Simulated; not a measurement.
# Ir(111) / 1 layer Rh(111) / Ir(111): resistance against film thickness, part 2 of 2

Wanted: interface resistance and thickness dependence for Ir(111) / 1 layer Rh(111) / Ir(111).

unnamed code; plane-wave DFT, PBEsol, PAW files; ballistic transport by layer matching (Landauer), zero bias.

So far. Step 2 (With 1 layer): The lead's potential steps by 3.4 meV from period to period, small in itself. The program estimates the junction's conductance to 4.8 % from the k-mesh, 0 % from the leads' distance from neutral and 1.4 % from their steps. Step 3 (With 3 layers, k-mesh 16×16×1, film layers 3): The conductance of the junction is 1.8e15 S/m², 1.5 % under the 1.8e15 S/m² of the last finished run, within the error estimates, leads' steps apart, of 4.8 and 4.7 %.

## Step 4: With 5 layers, k-mesh 16×16×1, film layers 5

The stack now holds 5 film layers; the k-mesh follows the cell, and the energies span -0.27 to 0.27 eV.

System of this step: Ir(111) / 5 layers Rh(111) / Ir(111). The cell holds 13 atoms: 8 Ir and 5 Rh. Cell: a = 2.715 Å, b = 2.715 Å, c = 28.548 Å, α = 92.7°, β = 87.3°, γ = 120.0°. It derives from Ir and Rh. Regions: lead, 8 atoms (8 Ir); films, 5 atoms (5 Rh). The structure is stacked along c, and the current runs across the ab planes.

Input file input.yaml:

```yaml
crystal:
  lattice:
    - [2.7148657757, 0.0, 0.0]
    - [-1.3574328878, 2.3511427296, 0.0]
    - [1.3574328878, -0.7837142432, 28.5054177343]
  atoms:
    - { symbol: Ir, position: [0.9870394309, 0.0129605691, 0.0388817074] }
    - { symbol: Ir, position: [0.2944516259, 0.7055483741, 0.1166451222] }
    - { symbol: Ir, position: [0.601863821, 0.398136179, 0.194408537] }
    - { symbol: Ir, position: [0.9092760161, 0.0907239839, 0.2721719518] }
    - { symbol: Rh, position: [0.2170523575, 0.7829476425, 0.3488429274] }
    - { symbol: Rh, position: [0.5251928454, 0.4748071546, 0.4244214637] }
    - { symbol: Rh, position: [0.8333333333, 0.1666666667, 0.5] }
    - { symbol: Rh, position: [0.1414738212, 0.8585261788, 0.5755785363] }
    - { symbol: Rh, position: [0.4496143091, 0.5503856909, 0.6511570726] }
    - { symbol: Ir, position: [0.7573906506, 0.2426093494, 0.7278280482] }
    - { symbol: Ir, position: [0.0648028457, 0.9351971543, 0.805591463] }
    - { symbol: Ir, position: [0.3722150407, 0.6277849593, 0.8833548778] }
    - { symbol: Ir, position: [0.6796272358, 0.3203727642, 0.9611182926] }
kpoints:
  mp_grid: { grid: [16, 16, 1] }
hamiltonian:
  xc: pbesol
scf:
  occupations: { method: fermi_dirac, width: 0.1 }
output:
  transmission:
    leads: [[0, 1]]
    kmesh: [30, 30]
    e_range: [-0.27, 0.27]
    de: 0.036
  write_potential: true
  write_density: true
  volumetric_format: npy
```

On the command line:

```sh
$ dft run input.yaml --threads 4 --pin off --max-ram 8192MiB --backend cpu --events-out ev --progress --plain --runs-dir out
```

Numbers of over 12 decimals in the logs are rounded to 6 here.

The program printed:

```text
[...]
Crystal: 13 atoms, lattice volume = 181.951 Å³
Basis set: ecut = 420 eV, 3581 PW (Γ)
Bands: 133, of which v1, the nominal top of the filled ones, is band 111 counted from 1 (110 counted from 0)
Symmetry: 4 space group operations
k-points: 73 of 256
[...]
--- Transmission ---
  basis      : 55 plane waves across, 52 finite elements along
  points     : 241, standing for a mesh of 30 x 30
[...]
filled         : 2.9 meV under the level at which it is neutral
    channels       : 1.575556e0 a spin
[...]
slowest decay  : 0.0232 /Å at (0.3333, 0.3333)
  junction   : crystal 0 to crystal 0, 0.70 to 26.99 Å
    transmission   : 1.445450e0 a spin
[...]
resistance     : 4.7182e-5 Ω µm² beyond half of each lead's own
[key lines of the parts left out:]
SCF converged after 8 iterations
Free energy (F): -126086.196833 eV
Fermi energy:    24.345285 eV
```

The job ended after 9.6 min (4 threads of Arm Neoverse N1, shared host; peak memory 1.5 GiB; 16 min of CPU time).

This step gave:

| Quantity | Value |
| --- | --- |
| free energy | -126086.1968 eV |
| energy at zero smearing | -126085.9520 eV |
| Fermi energy | 24.35 eV |
| step of the lead's potential | 2.2 meV |
| conductance of the junction | 1.77e15 S/m² |
| junction conductance per cell | 1.457 G₀ |
| estimated errors of the junction's conductance | 0.1, 0.5, 4.2, 0.7, 0 % (energy step, band edges, k-mesh, leads' steps, distance from neutral) |
| area resistance that the stack adds (contact term taken off, spin by spin) | 0.04718 fΩ m² |

Per spin. Transmission, zone mean against energy, zero at the Fermi level:

```tsv
energy (eV)	transmission, zone mean
-0.270	1.42
-0.234	1.44
-0.198	1.47
-0.162	1.48
-0.126	1.48
-0.090	1.48
-0.054	1.47
-0.018	1.47
0.018	1.45
0.054	1.46
0.090	1.45
0.126	1.47
0.162	1.46
0.198	1.47
0.234	1.47
0.270	1.47
```

The conductance of the junction is 1.8e15 S/m², 0.47 % under the 1.8e15 S/m² of the last finished run, within the error estimates, leads' steps apart, of 4.7 and 4.2 %.

## Step 5: With 7 layers, k-mesh 16×16×1, film layers 7

The stack now holds 7 film layers; the k-mesh follows the cell, and the energies span -0.27 to 0.27 eV.

System of this step: Ir(111) / 7 layers Rh(111) / Ir(111). The cell holds 15 atoms: 8 Ir and 7 Rh. Its edges and angles: a = 2.715 Å, b = 2.715 Å, c = 32.814 Å, α = 90.0°, β = 90.0°, γ = 120.0°. It derives from Ir and Rh. Regions: lead, 8 atoms (8 Ir); films, 7 atoms (7 Rh). The structure is stacked along c, and the current runs across the ab planes.

input.yaml, the sections that differ from step 4:

```yaml
crystal:
  lattice:
    - [2.7148657757, 0.0, 0.0]
    - [-1.3574328878, 2.3511427296, 0.0]
    - [0.0, 0.0, 32.8142132327]
  atoms:
    - { symbol: Ir, position: [0.0, 0.0, 0.0337761964] }
    - { symbol: Ir, position: [0.3333333333, 0.6666666667, 0.1013285893] }
    - { symbol: Ir, position: [0.6666666667, 0.3333333333, 0.1688809821] }
    - { symbol: Ir, position: [0.0, 0.0, 0.236433375] }
    - { symbol: Rh, position: [0.3333333333, 0.6666666667, 0.3030367755] }
    - { symbol: Rh, position: [0.6666666667, 0.3333333333, 0.3686911837] }
    - { symbol: Rh, position: [0.0, 0.0, 0.4343455918] }
    - { symbol: Rh, position: [0.3333333333, 0.6666666667, 0.5] }
    - { symbol: Rh, position: [0.6666666667, 0.3333333333, 0.5656544082] }
    - { symbol: Rh, position: [0.0, 0.0, 0.6313088163] }
    - { symbol: Rh, position: [0.3333333333, 0.6666666667, 0.6969632245] }
    - { symbol: Ir, position: [0.6666666667, 0.3333333333, 0.763566625] }
    - { symbol: Ir, position: [0.0, 0.0, 0.8311190179] }
    - { symbol: Ir, position: [0.3333333333, 0.6666666667, 0.8986714107] }
    - { symbol: Ir, position: [0.6666666667, 0.3333333333, 0.9662238036] }
# kpoints, hamiltonian, scf, output: as in step 4
```

The program printed:

```text
[...]
Crystal: 15 atoms, lattice volume = 209.454 Å³
Basis set: ecut = 420 eV, 4135 PW (Γ)
Bands: 153, of which v1, the nominal top of the filled ones, is band 128 counted from 1 (127 counted from 0)
Symmetry: 12 space group operations
[...]
k-points: 30 of 256
[...]
--- Transmission ---
  basis      : 55 plane waves across, 59 finite elements along
  points     : 91, standing for a mesh of 30 x 30
[...]
filled         : 7.4 meV under the level at which it is neutral
    channels       : 1.588889e0 a spin
[...]
slowest decay  : 0.0329 /Å at (0.3333, 0.3333)
  junction   : crystal 0 to crystal 0, 0.70 to 31.30 Å
    transmission   : 1.448950e0 a spin
[...]
resistance     : 4.4661e-5 Ω µm² beyond half of each lead's own
[key lines of the parts left out:]
SCF converged after 8 iterations
Free energy (F): -138763.697521 eV
Fermi energy:    24.062765 eV
```

The job ended after 2.5 min (4 threads; peak memory 1.3 GiB).

Numbers from this step:

```
free energy                                                                : -138763.6975 eV
energy at zero smearing                                                    : -138763.4086 eV
Fermi energy                                                               : 24.06 eV
step of the lead's potential                                               : 2 meV
conductance of the junction                                                : 1.78e15 S/m²
junction conductance per cell                                              : 1.464 G₀
estimated errors of the junction's conductance                             : 0.2, 0.1, 4.5, 5.8, 0.2 % (energy step, band edges, k-mesh, leads' steps, distance from neutral)
area resistance that the stack adds (contact term taken off, spin by spin) : 0.04466 fΩ m²
```

Per spin. The transmission, zone mean by energy, zero at the Fermi level:

```tsv
energy (eV)	transmission, zone mean
-0.270	1.42
-0.234	1.45
-0.198	1.48
-0.162	1.49
-0.126	1.49
-0.090	1.48
-0.054	1.49
-0.018	1.48
0.018	1.45
0.054	1.45
0.090	1.43
0.126	1.47
0.162	1.44
0.198	1.45
0.234	1.45
0.270	1.47
```

The conductance of the junction is 1.8e15 S/m², 0.42 % over the 1.8e15 S/m² of the last finished run, within the error estimates, leads' steps apart, of 4.2 and 4.5 %.

## Step 6: With 9 layers, k-mesh 16×16×1, film layers 9

The stack now holds 9 film layers; the k-mesh follows the cell, and the energies span -0.27 to 0.27 eV.

System of this step: Ir(111) / 9 layers Rh(111) / Ir(111). The cell holds 17 atoms: 8 Ir and 9 Rh. Its edges and angles: a = 2.715 Å, b = 2.715 Å, c = 37.156 Å, α = 87.9°, β = 92.1°, γ = 120.0°. It derives from Ir and Rh. Regions: lead, 8 atoms (8 Ir); films, 9 atoms (9 Rh). The structure is stacked along c, and the current runs across the ab planes.

Input file input.yaml:

```yaml
crystal:
  lattice:
    - [2.7148657757, 0.0, 0.0]
    - [-1.3574328878, 2.3511427296, 0.0]
    - [-1.3574328878, 0.7837142432, 37.1230087311]
  atoms:
    - { symbol: Ir, position: [0.009951953, 0.990048047, 0.0298558589] }
    - { symbol: Ir, position: [0.3631891923, 0.6368108077, 0.0895675768] }
    - { symbol: Ir, position: [0.7164264316, 0.2835735684, 0.1492792947] }
    - { symbol: Ir, position: [0.0696636708, 0.9303363292, 0.2089910125] }
    - { symbol: Rh, position: [0.4226212952, 0.5773787048, 0.2678638857] }
    - { symbol: Rh, position: [0.7752993048, 0.2247006952, 0.3258979143] }
    - { symbol: Rh, position: [0.1279773143, 0.8720226857, 0.3839319429] }
    - { symbol: Rh, position: [0.4806553238, 0.5193446762, 0.4419659714] }
    - { symbol: Rh, position: [0.8333333333, 0.1666666667, 0.5] }
    - { symbol: Rh, position: [0.1860113429, 0.8139886571, 0.5580340286] }
    - { symbol: Rh, position: [0.5386893524, 0.4613106476, 0.6160680571] }
    - { symbol: Rh, position: [0.8913673619, 0.1086326381, 0.6741020857] }
    - { symbol: Rh, position: [0.2440453714, 0.7559546286, 0.7321361143] }
    - { symbol: Ir, position: [0.5970029958, 0.4029970042, 0.7910089875] }
    - { symbol: Ir, position: [0.9502402351, 0.0497597649, 0.8507207053] }
    - { symbol: Ir, position: [0.3034774744, 0.6965225256, 0.9104324232] }
    - { symbol: Ir, position: [0.6567147137, 0.3432852863, 0.9701441411] }
kpoints:
  mp_grid: { grid: [16, 16, 1] }
hamiltonian:
  xc: pbesol
scf:
  occupations: { method: fermi_dirac, width: 0.1 }
output:
  transmission:
    leads: [[0, 1]]
    kmesh: [30, 30]
    e_range: [-0.27, 0.27]
    de: 0.036
  write_potential: true
  write_density: true
  volumetric_format: npy
```

The program printed:

```text
[...]
Crystal: 17 atoms, lattice volume = 236.958 Å³
Basis set: ecut = 420 eV, 4685 PW (Γ)
Bands: 174, of which v1, the nominal top of the filled ones, is band 145 counted from 1 (144 counted from 0)
Symmetry: 4 space group operations
k-points: 73 of 256
[...]
--- Transmission ---
  basis      : 55 plane waves across, 68 finite elements along
  points     : 241, standing for a mesh of 30 x 30
[...]
filled         : 5.8 meV under the level at which it is neutral
    channels       : 1.575556e0 a spin
[...]
slowest decay  : 0.0303 /Å at (0.3333, 0.3333)
  junction   : crystal 0 to crystal 0, 0.70 to 35.60 Å
    transmission   : 1.460747e0 a spin
[...]
resistance     : 4.3147e-5 Ω µm² beyond half of each lead's own
[key lines of the parts left out:]
SCF converged after 8 iterations
Free energy (F): -151441.217593 eV
Fermi energy:    23.851641 eV
```

Elapsed: 6.2 min, on 4 threads; peak memory 2.4 GiB; 21 min of CPU time.

Numbers from this step:

| Property | Result |
| --- | --- |
| free energy | -151441.2176 eV |
| energy at zero smearing | -151440.8860 eV |
| Fermi energy | 23.85 eV |
| step of the lead's potential | 2.2 meV |
| junction conductance per cell | 1.467 G₀ |
| estimated errors of the junction's conductance | 0.1, 0.8, 4.5, 1.7, 0.1 % (energy step, band edges, k-mesh, leads' steps, distance from neutral) |
| area resistance that the stack adds (contact term taken off, spin by spin) | 0.04315 fΩ m² |

Per spin. Table of transmission, zone mean by energy, zero at the Fermi level:

```tsv
energy (eV)	transmission, zone mean
-0.270	1.40
-0.234	1.42
-0.198	1.46
-0.162	1.48
-0.126	1.48
-0.090	1.48
-0.054	1.48
-0.018	1.47
0.018	1.46
0.054	1.47
0.090	1.46
0.126	1.47
0.162	1.48
0.198	1.45
0.234	1.45
0.270	1.46
```

The conductance of the junction is 1.8e15 S/m², 0.27 % over the 1.8e15 S/m² of the last finished run, within the error estimates, leads' steps apart, of 4.5 and 4.5 %.

## Step 7: The ladder

Times are for 4 threads of Arm Neoverse N1, shared host. The series side by side:

```tsv
no.	film layers	area resistance that the stack adds (contact term taken off, spin by spin) (fΩ m²)	conductance of the junction (S/m²)	time	memory (GiB)
1	1	0.03586	1.81e15	5.9 min	0.83
2	3	0.04454	1.78e15	9.6 min	1.2
3	5	0.04718	1.77e15	9.6 min	1.5
4	7	0.04466	1.78e15	2.5 min	1.3
5	9	0.04315	1.78e15	6.2 min	2.4
```

## Step 8: With 3 layers

The run is repeated with changed settings as a check of sensitivity.

This step: plane-wave DFT, PBEsol, PAW files; ballistic transport by layer matching (Landauer), zero bias; changed: scf.occupations.method = "cold", scf.occupations.width = 0.05.

System of this step: Ir(111) / 3 layers Rh(111) / Ir(111). The cell holds 11 atoms: 8 Ir and 3 Rh. Its edges and angles: a = 2.715 Å, b = 2.715 Å, c = 24.247 Å, α = 86.8°, β = 93.2°, γ = 120.0°. It derives from Ir and Rh. Regions: lead, 8 atoms (8 Ir); films, 3 atoms (3 Rh). The structure is stacked along c, and the current runs across the ab planes.

Input file input.yaml:

```yaml
crystal:
  lattice:
    - [2.7148657757, 0.0, 0.0]
    - [-1.3574328878, 2.3511427296, 0.0]
    - [-1.3574328878, 0.7837142432, 24.1966222359]
  atoms:
    - { symbol: Ir, position: [0.0152685128, 0.9847314872, 0.0458055385] }
    - { symbol: Ir, position: [0.3791388718, 0.6208611282, 0.1374166155] }
    - { symbol: Ir, position: [0.7430092309, 0.2569907691, 0.2290276926] }
    - { symbol: Ir, position: [0.1068795899, 0.8931204101, 0.3206387696] }
    - { symbol: Rh, position: [0.4703209574, 0.5296790426, 0.4109628721] }
    - { symbol: Rh, position: [0.8333333333, 0.1666666667, 0.5] }
    - { symbol: Rh, position: [0.1963457093, 0.8036542907, 0.5890371279] }
    - { symbol: Ir, position: [0.5597870768, 0.4402129232, 0.6793612304] }
    - { symbol: Ir, position: [0.9236574358, 0.0763425642, 0.7709723074] }
    - { symbol: Ir, position: [0.2875277948, 0.7124722052, 0.8625833845] }
    - { symbol: Ir, position: [0.6513981538, 0.3486018462, 0.9541944615] }
kpoints:
  mp_grid: { grid: [16, 16, 1] }
hamiltonian:
  xc: pbesol
scf:
  occupations: { method: cold, width: 0.05 }
output:
  transmission:
    leads: [[0, 1]]
    kmesh: [30, 30]
    e_range: [-0.27, 0.27]
    de: 0.036
  write_potential: true
  write_density: true
  volumetric_format: npy
```

The program printed:

```text
[...]
Crystal: 11 atoms, lattice volume = 154.448 Å³
Basis set: ecut = 420 eV, 3063 PW (Γ)
Bands: 113, of which v1, the nominal top of the filled ones, is band 94 counted from 1 (93 counted from 0)
Symmetry: 4 space group operations
k-points: 73 of 256
[...]
SCF iter   1: F=—  HF=-113408.481116 eV  |F-HF|=—  |Δ(HF+E_count)|=         —  Δρ=7.13e-3  dr2=6.33e-2  ethr=1.77e-3  ⟨swp⟩=5.3  Hψ=25649  notcnv=0  defer=214
[...]
SCF iter   7: F=-113408.474715 eV  HF=-113408.474715 eV  |F-HF|=6.73e-8  |Δ(HF+E_count)|=   1.98e-8  S|Δr|=    0.00e0  Δρ=3.48e-6  dr2=7.45e-8  ethr=5.35e-11  ⟨swp⟩=7.9  Hψ=22112  notcnv=0
SCF 1 converged in 7 iterations: F = -113408.474715 eV  dr2 = 7.45e-8
[...]
transmission: 1063 of 10604 steps passed
transmission: 2122 of 10604 steps passed
[...]
transmission: 10604 of 10604 steps passed
SCF converged after 7 iterations
Stability not checked: this state was not tested for a lower state beside it, because cold or Methfessel-Paxton smearing, or corrected tetrahedra, fill the levels in a way that the test cannot read (fill_not_monotonic; see scf.lower_state_search)
Free energy (F): -113408.474715 eV
[...]
Internal energy: -113408.473712 eV  (E = F + TS)
E sigma→0 (E₀):  -113408.474380 eV
Entropy (-TS):   -0.001003 eV (-0.091 meV/atom)
Fermi energy:    24.720785 eV
Step filling:    the computed levels leave a gap of 0.0006 eV = 0.0 smearing widths at the electron count; against every level under it full and every level over it empty, smearing changes F+E_penalty+E_count by -0.153 meV and its σ→0 estimate by +0.181 meV
[...]
--- Band table (eV; the first three rows and the last of 73) ---
  k-point 0: bands = [... 90 lower, 23.4966, 23.4999, 23.5173, 23.5216, 23.6472, 23.6512, 23.7384, 23.8837, ... 15 higher]
  k-point 1: bands = [... 90 lower, 23.3415, 23.4708, 23.5145, 23.6077, 23.6450, 23.6939, 23.7141, 23.7753, ... 15 higher]
  k-point 2: bands = [... 90 lower, 22.9016, 23.0180, 23.2594, 23.3119, 23.6554, 23.6647, 23.8825, 23.9396, ... 15 higher]
  k-point 72: bands = [... 90 lower, 25.6608, 25.6931, 25.7506, 25.8189, 25.8777, 25.8914, 25.9811, 26.0495, ... 15 higher]
--- Transmission ---
  basis      : 55 plane waves across, 44 finite elements along
  points     : 241, standing for a mesh of 30 x 30
[...]
filled         : 5.3 meV under the level at which it is neutral
    channels       : 1.580000e0 a spin
[...]
slowest decay  : 0.0259 /Å at (0.3333, 0.3333)
  junction   : crystal 0 to crystal 0, 0.70 to 22.68 Å
    transmission   : 1.454219e0 a spin
[...]
resistance     : 4.3291e-5 Ω µm² beyond half of each lead's own
```

The job ended after 3.9 min (4 threads; peak memory 1.2 GiB).

This step gave:

```yaml
free_energy: -113408.4747 eV
energy_at_zero_smearing: -113408.4744 eV
fermi_energy: 24.72 eV
step_of_the_lead_s_potential: 7.4 meV
junction_conductance_per_cell: 1.468 G₀
estimated_errors_of_the_junction_s_conductance: 0, 0.3, 4.7, 2.2, 0.1 % (energy step, band edges, k-mesh, leads' steps, distance from neutral)
area_resistance_that_the_stack_adds_contact_term_taken_off_spin_by_spin: 0.04329 fΩ m²
```

Per spin. Table of transmission, zone mean by energy, zero at the Fermi level:

```tsv
energy (eV)	transmission, zone mean
-0.270	1.43
-0.234	1.43
-0.198	1.48
-0.162	1.48
-0.126	1.48
-0.090	1.49
-0.054	1.49
-0.018	1.47
0.018	1.45
0.054	1.47
0.090	1.44
0.126	1.45
0.162	1.43
0.198	1.43
0.234	1.42
0.270	1.44
```

With the changed settings the conductance of the junction moves by 0.24 % from the earlier run's 1.8e15 S/m².

## Step 9: What came out

```json
{"area resistance, 1 layer": "0.0359 fΩ m²", "area resistance, 3 layers": "0.0445 fΩ m²", "area resistance, 5 layers": "0.0472 fΩ m²", "area resistance, 7 layers": "0.0447 fΩ m²", "area resistance, 9 layers": "0.0431 fΩ m²"}
```

In words: The stack adds 0.036 fΩ m² with 1 layer and 0.043 fΩ m² with 9. From 3 layers on no step exceeds the two runs' error estimates together, as expected where only the two interfaces scatter; half the mean, 0.022 fΩ m², is a rough coherent figure for one interface. Atoms sit on ideal sites and aren't relaxed. Spin-orbit coupling is left out, which matters for Ir. Rh(111) is stretched by 0.95 % in plane to fit Ir(111).

[Logs are printed without paths, hosts, clocks, repeated set-up lines and the standing remarks that a program may print on its own settings, such as how far it seeks lower states.]

[Hosts, paths, dates, database ids (printed as entryN), source tags and the programs' standing remarks are cut or masked in the printed files.]
